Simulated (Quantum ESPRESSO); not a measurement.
# 1T-HfS2, 1 layer, rectangular cell, stepped through strain along the second axis, part 2 of 7

Aim: how the results for 1T-HfS2, 1 layer, rectangular cell change with strain along the second axis.

Quantum ESPRESSO 7.5; plane-wave DFT, PBE, GBRV ultrasoft pseudopotentials.

So far. Step 2 (Variable-cell relaxation of the reference):  The last row is no step: it is a fresh SCF in the final cell with a new plane-wave basis, +1 meV from the row before.

### Step 3. Relaxing the ions, -4 %

The input, m0.relax.in:

```
&control
  prefix = 'm0.relax'
  outdir = './out'
  pseudo_dir = './pseudo'
  nstep = 40
  forc_conv_thr = 0.0003
  calculation = 'relax'
  tstress = .true.
/
&system
  ibrav = 0
  nat = 6
  ntyp = 2
  ecutwfc = 50
  ecutrho = 250
  occupations = 'smearing'
  smearing = 'fd'
  degauss = 0.002
/
&electrons
  conv_thr = 1e-09
  mixing_beta = 0.4
  electron_maxstep = 120
  mixing_mode = 'plain'
/
&ions
/
ATOMIC_SPECIES
  S   32.0600  s_pbe_v1.4.uspp.F.UPF
  Hf  178.4900  hf_pbe_v1.uspp.F.UPF
CELL_PARAMETERS angstrom
  3.65470642900000 0.00000000000000 0.00000000000000
  0.00000000000000 6.07445248800000 0.00000000000000
  0.00000000000000 0.00000000000000 18.21215919100000
ATOMIC_POSITIONS crystal
  S   0.500000000000 0.166642535900 0.420767098700
  S   0.000000000000 0.666642506000 0.420767099700
  Hf  0.000000000000 0.000000000000 0.500000000000
  Hf  0.500000000000 0.500000000000 0.500000000000
  S   0.000000000000 0.333357493900 0.579232900300
  S   0.500000000000 0.833357464000 0.579232901300
K_POINTS automatic
  8 4 1 0 0 0
```

The run is started by

```
> OMP_NUM_THREADS=1 mpirun -n 4 pw.x -nk 2 -in m0.relax.in > m0.relax.out
```

The log of the run:

```text
[banner, memory and clock lines left out]
Program PWSCF v.7.5 starts
[citation notice left out]

[...]
Message from routine setup:
[...]
bravais-lattice index     =            0
     lattice parameter (alat)  =       6.9064  a.u.
     unit-cell volume          =    2728.4605 (a.u.)^3
     number of atoms/cell      =            6
     number of atomic types    =            2
     number of electrons       =        48.00
     number of Kohn-Sham states=           29
     kinetic-energy cutoff     =      50.0000  Ry
     charge density cutoff     =     250.0000  Ry
     scf convergence threshold =      1.0E-09
     mixing beta               =       0.4000
     number of iterations used =            8  plain     mixing
     energy convergence thresh.=      1.0E-04
     force convergence thresh. =      3.0E-04
     Exchange-correlation= SLA  PW   PBE  PBE
                           (   1   4   3   4   0   0   0)
     nstep                     =           40

[...]
PseudoPot. # 1 for S  read from file:
     ./pseudo/s_pbe_v1.4.uspp.F.UPF
     Pseudo is Ultrasoft + core correction, Zval =  6.0
     Generated by new atomic code, or converted to UPF format
     Using radial grid of  907 points,  6 beta functions with:
                l(1) =   0
                l(2) =   0
                l(3) =   1
                l(4) =   1
                l(5) =   2
                l(6) =   2
     Q(r) pseudized with  8 coefficients,  rinner =    1.300   1.300   1.300
                                                       1.300   1.300

     PseudoPot. # 2 for Hf read from file:
     ./pseudo/hf_pbe_v1.uspp.F.UPF
     Pseudo is Ultrasoft + core correction, Zval = 12.0
     Generated by new atomic code, or converted to UPF format
     Using radial grid of  921 points,  8 beta functions with:
                l(1) =   0
                l(2) =   0
                l(3) =   0
                l(4) =   1
                l(5) =   1
                l(6) =   2
                l(7) =   2
                l(8) =   3
     Q(r) pseudized with  6 coefficients,  rinner =    1.200   1.200   1.200
                                                       1.200   1.200   1.200
                                                       1.200

     atomic species   valence    mass     pseudopotential
     S                 6.00    32.06000     S ( 1.00)
     Hf               12.00   178.49000     Hf( 1.00)

      4 Sym. Ops., with inversion, found

[...]
number of k points=    15  Fermi-Dirac smearing, width (Ry)=  0.0020
[...]
Dense  grid:   182267 G-vectors     FFT dimensions: (  36,  60, 180)

     Smooth grid:   130351 G-vectors     FFT dimensions: (  32,  54, 160)

     Check: negative core charge=   -0.000006

     Initial potential from superposition of free atoms

     starting charge      43.9998, renormalised to      48.0000

     negative rho (up, down):  2.264E-01 0.000E+00
     Starting wfcs are   42 randomized atomic wfcs

     per-process dynamical memory:   108.3 Mb

     Self-consistent Calculation

     iteration #  1     ecut=    50.00 Ry     beta= 0.40
     Davidson diagonalization with overlap
     ethr =  1.00E-02,  avg # of iterations =  3.6

     negative rho (up, down):  2.197E-01 0.000E+00

     total energy              =    -414.86311113 Ry
     estimated scf accuracy    <       2.09294901 Ry

     iteration #  2     ecut=    50.00 Ry     beta= 0.40
[...]
negative rho (up, down):  2.190E-01 0.000E+00

[...]
total energy              =    -414.93463325 Ry
     estimated scf accuracy    <       0.40076532 Ry

     iteration #  3     ecut=    50.00 Ry     beta= 0.40
[...]
negative rho (up, down):  2.205E-01 0.000E+00

[...]
total energy              =    -414.99841012 Ry
     estimated scf accuracy    <       0.04338409 Ry

     iteration #  4     ecut=    50.00 Ry     beta= 0.40
[...]
negative rho (up, down):  2.225E-01 0.000E+00

[...]
total energy              =    -415.00926059 Ry
     estimated scf accuracy    <       0.01490560 Ry

     iteration #  5     ecut=    50.00 Ry     beta= 0.40
[...]
negative rho (up, down):  2.226E-01 0.000E+00

[...]
total energy              =    -415.01111000 Ry
     estimated scf accuracy    <       0.00807632 Ry

     iteration #  6     ecut=    50.00 Ry     beta= 0.40
[...]
negative rho (up, down):  2.232E-01 0.000E+00

[...]
total energy              =    -415.01325483 Ry
     estimated scf accuracy    <       0.00083123 Ry

[...]
iteration # 10     ecut=    50.00 Ry     beta= 0.40
[...]
negative rho (up, down):  2.233E-01 0.000E+00

[...]
total energy              =    -415.01338477 Ry
     estimated scf accuracy    <       0.00000026 Ry

     iteration # 11     ecut=    50.00 Ry     beta= 0.40
[...]
negative rho (up, down):  2.233E-01 0.000E+00

[...]
total energy              =    -415.01338479 Ry
     estimated scf accuracy    <       0.00000003 Ry

     iteration # 12     ecut=    50.00 Ry     beta= 0.40
[...]
negative rho (up, down):  2.233E-01 0.000E+00

[...]
total energy              =    -415.01338480 Ry
     estimated scf accuracy    <          3.8E-09 Ry

     iteration # 13     ecut=    50.00 Ry     beta= 0.40
[...]
negative rho (up, down):  2.233E-01 0.000E+00

[...]
End of self-consistent calculation

          k = 0.0000 0.0000 0.0000 ( 16223 PWs)   bands (ev):

   -63.6391 -63.6298 -32.4520 -32.3371 -32.2840 -32.2808 -32.2186 -32.2051
   -14.8508 -13.6395 -13.3730 -13.0431  -6.7268  -6.0708  -4.8949  -4.6286
    -4.4824  -4.3972  -4.2647  -3.1291  -3.1026  -2.8292  -1.9297  -1.7158
    -0.6277   0.1082   0.4073   0.9870   2.5594

          k = 0.0000 0.1504 0.0000 ( 16326 PWs)   bands (ev):

   -63.6378 -63.6312 -32.4174 -32.3302 -32.2912 -32.2717 -32.2413 -32.2278
   -14.6487 -13.6907 -13.3865 -13.2731  -6.2178  -5.8496  -5.1327  -4.8208
    -4.5293  -4.4105  -4.2703  -3.1190  -2.9539  -2.7565  -2.4480  -2.3905
    -0.5055   0.3053   0.6844   1.2835   2.2238

[...]
negative rho (up, down):  2.233E-01 0.000E+00
          total   stress  (Ry/bohr**3)                   (kbar)     P=       15.01
   0.00005487   0.00000000   0.00000000            8.07        0.00        0.00
   0.00000000   0.00018012   0.00002992            0.00       26.50        4.40
   0.00000000   0.00002992   0.00007106            0.00        4.40       10.45

     BFGS Geometry Optimization
     Energy error            =      1.4E-03 Ry
     Gradient error          =      1.7E-02 Ry/Bohr

     number of scf cycles    =   1
     number of bfgs steps    =   0

     energy             new  =    -415.0133847996 Ry

     new trust radius        =       0.0185565213 bohr
     new conv_thr            =       0.0000000010 Ry

ATOMIC_POSITIONS (crystal)
S                0.5000000000        0.1659891442        0.4202739208
S                0.0000000000        0.6659893295        0.4202739010
Hf               0.0000000000        0.0000000000        0.5000000000
Hf               0.5000000000        0.5000000000        0.5000000000
S               -0.0000000000        0.3340106704        0.5797260990
S                0.5000000000        0.8340108557        0.5797260792

[...]
NEW-OLD atomic charge density approx. for the potential

     Check: negative core charge=   -0.000006

     negative rho (up, down):  2.233E-01 0.000E+00

     per-process dynamical memory:   127.6 Mb

[...]
!    total energy              =    -415.01457901 Ry
[...]
Total force =     0.027281     Total SCF correction =     0.000032
[...]
number of bfgs steps    =   1
[...]
energy             new  =    -415.0145790105 Ry
[...]
new trust radius        =       0.0204121734 bohr
[...]
!    total energy              =    -415.01547672 Ry
[...]
Total force =     0.016763     Total SCF correction =     0.000015
[...]
number of bfgs steps    =   2
[...]
energy             new  =    -415.0154767213 Ry
[...]
new trust radius        =       0.0306182601 bohr
[...]
!    total energy              =    -415.01603359 Ry
[...]
Total force =     0.002754     Total SCF correction =     0.000010
[...]
number of bfgs steps    =   3
[...]
energy             new  =    -415.0160335859 Ry
[...]
new trust radius        =       0.0034398667 bohr
[...]
!    total energy              =    -415.01604402 Ry
[...]
Total force =     0.002097     Total SCF correction =     0.000005
[...]
number of bfgs steps    =   4
[...]
energy             new  =    -415.0160440245 Ry
[...]
new trust radius        =       0.0026124547 bohr
[...]
!    total energy              =    -415.01605072 Ry
[...]
Total force =     0.001601     Total SCF correction =     0.000003
[...]
number of bfgs steps    =   5
[...]
energy             new  =    -415.0160507163 Ry
[...]
new trust radius        =       0.0028737002 bohr
[...]
!    total energy              =    -415.01605604 Ry
[...]
Total force =     0.000817     Total SCF correction =     0.000003
[...]
number of bfgs steps    =   6
[...]
energy             new  =    -415.0160560359 Ry
[...]
new trust radius        =       0.0015555182 bohr
[...]
Self-consistent Calculation

     iteration #  1     ecut=    50.00 Ry     beta= 0.40
     Davidson diagonalization with overlap
     ethr =  1.00E-06,  avg # of iterations =  2.0

     Threshold (ethr) on eigenvalues was too large:
     Diagonalizing with lowered threshold

     Davidson diagonalization with overlap
     ethr =  9.37E-10,  avg # of iterations =  5.3

     negative rho (up, down):  2.234E-01 0.000E+00

     total energy              =    -415.01605719 Ry
     estimated scf accuracy    <       0.00000071 Ry

[...]
iteration #  9     ecut=    50.00 Ry     beta= 0.40
[...]
negative rho (up, down):  2.234E-01 0.000E+00

[...]
End of self-consistent calculation

          k = 0.0000 0.0000 0.0000 ( 16223 PWs)   bands (ev):

   -63.7131 -63.7040 -32.5039 -32.3870 -32.3357 -32.3356 -32.2751 -32.2652
   -14.7621 -13.5828 -13.3821 -13.0043  -6.6350  -6.0591  -4.9161  -4.4905
    -4.4345  -4.2860  -4.2194  -3.1049  -3.0409  -2.8593  -1.9047  -1.6793
    -0.6651   0.0986   0.4505   0.8725   2.5775

          k = 0.0000 0.1504 0.0000 ( 16326 PWs)   bands (ev):

   -63.7118 -63.7054 -32.4705 -32.3807 -32.3425 -32.3268 -32.2998 -32.2840
   -14.5676 -13.6466 -13.3838 -13.2205  -6.1378  -5.8389  -5.1114  -4.6849
    -4.4050  -4.3573  -4.2815  -3.0471  -2.9621  -2.7036  -2.4804  -2.3462
    -0.5372   0.3169   0.6465   1.1761   2.2076

[...]
the Fermi energy is    -1.2085 ev

!    total energy              =    -415.01605736 Ry
     estimated scf accuracy    <          2.0E-12 Ry
     smearing contrib. (-TS)   =      -0.00000000 Ry
     internal energy E=F+TS    =    -415.01605736 Ry

     The total energy is F=E-TS. E is the sum of the following terms:
     one-electron contribution =   -1310.68420595 Ry
     hartree contribution      =     655.13717587 Ry
     xc contribution           =    -185.33780899 Ry
     ewald contribution        =     425.86878170 Ry

     convergence has been achieved in   9 iterations

     negative rho (up, down):  2.234E-01 0.000E+00

     Forces acting on atoms (cartesian axes, Ry/au):

     atom    1 type  1   force =     0.00000000    0.00003288    0.00009621
     atom    2 type  1   force =     0.00000000    0.00003286    0.00009617
     atom    3 type  2   force =     0.00000000    0.00000000    0.00000000
     atom    4 type  2   force =     0.00000000    0.00000000    0.00000000
     atom    5 type  1   force =     0.00000000   -0.00003286   -0.00009617
     atom    6 type  1   force =     0.00000000   -0.00003288   -0.00009621

     Total force =     0.000203     Total SCF correction =     0.000003

     Computing stress (Cartesian axis) and pressure

     negative rho (up, down):  2.234E-01 0.000E+00
          total   stress  (Ry/bohr**3)                   (kbar)     P=        7.76
   0.00002650   0.00000000   0.00000000            3.90        0.00        0.00
   0.00000000   0.00012905  -0.00000012            0.00       18.98       -0.02
   0.00000000  -0.00000012   0.00000267            0.00       -0.02        0.39

     Energy error            =      1.3E-06 Ry
     Gradient error          =      9.6E-05 Ry/Bohr

     bfgs converged in   8 scf cycles and   7 bfgs steps
     (criteria: energy <  1.0E-04 Ry, force <  3.0E-04 Ry/Bohr)

     End of BFGS Geometry Optimization

     Final energy             =    -415.0160573613 Ry

     File ./out/m0.relax.bfgs deleted, as requested
Begin final coordinates

ATOMIC_POSITIONS (crystal)
S                0.5000000000        0.1632166769        0.4189326897
S                0.0000000000        0.6632166821        0.4189326925
Hf               0.0000000000        0.0000000000        0.5000000000
Hf               0.5000000000        0.5000000000        0.5000000000
S               -0.0000000000        0.3367833178        0.5810673075
S                0.5000000000        0.8367833230        0.5810673103
End final coordinates

[...]
```

Wall time 8.3 min (4 MPI ranks of Arm Neoverse V1, shared host); peak memory 1.6 GiB.

Relaxation path:

| step | energy less that of the first step (eV) | largest force (eV/Å) |
| --- | --- | --- |
| 1 | 0.0000 | 0.4771 |
| 2 | -0.0162 | 0.3507 |
| 3 | -0.0285 | 0.2155 |
| 4 | -0.0360 | 0.0354 |
| 5 | -0.0362 | 0.0270 |
| 6 | -0.0363 | 0.0206 |
| 7 | -0.0363 | 0.0105 |
| 8 | -0.0364 | 0.0026 |

The atoms that moved most (Å):

| atom | dx | dy | dz | length |
| --- | --- | --- | --- | --- |
| S6 | 0.000 | 0.021 | 0.033 | 0.039 |
| S1 | 0.000 | -0.021 | -0.033 | 0.039 |
| S5 | 0.000 | 0.021 | 0.033 | 0.039 |
| S2 | 0.000 | -0.021 | -0.033 | 0.039 |

The relaxed structure:

```xyz
6
Lattice="3.6547 0.0000 0.0000 0.0000 6.0745 0.0000 0.0000 0.0000 18.2122" Properties=species:S:1:pos:R:3
S     1.8274    0.9915    7.6297
S     0.0000    4.0287    7.6297
Hf    0.0000    0.0000    9.1061
Hf    1.8274    3.0372    9.1061
S     0.0000    2.0458   10.5825
S     1.8274    5.0830   10.5825
```

The relaxation lowers the energy by 6 meV an atom.

Read from the output:

| Quantity | Value |
| --- | --- |
| free energy | -5646.5811 eV |
| Fermi energy | -1.208 eV |

[end of part 2 of 7]

[Logs are printed without paths, hosts, clocks, repeated set-up lines and the standing remarks that a program may print on its own settings, such as how far it seeks lower states.]

[Hosts, paths, dates, database ids (printed as entryN), source tags and the programs' standing remarks are cut or masked in the printed files.]

[Maps of the electrostatic potential energy from the unnamed code leave out the sawtooth potential of an applied field or a dipole correction, so their vacuum need not be flat; planar profiles and work functions include it.]
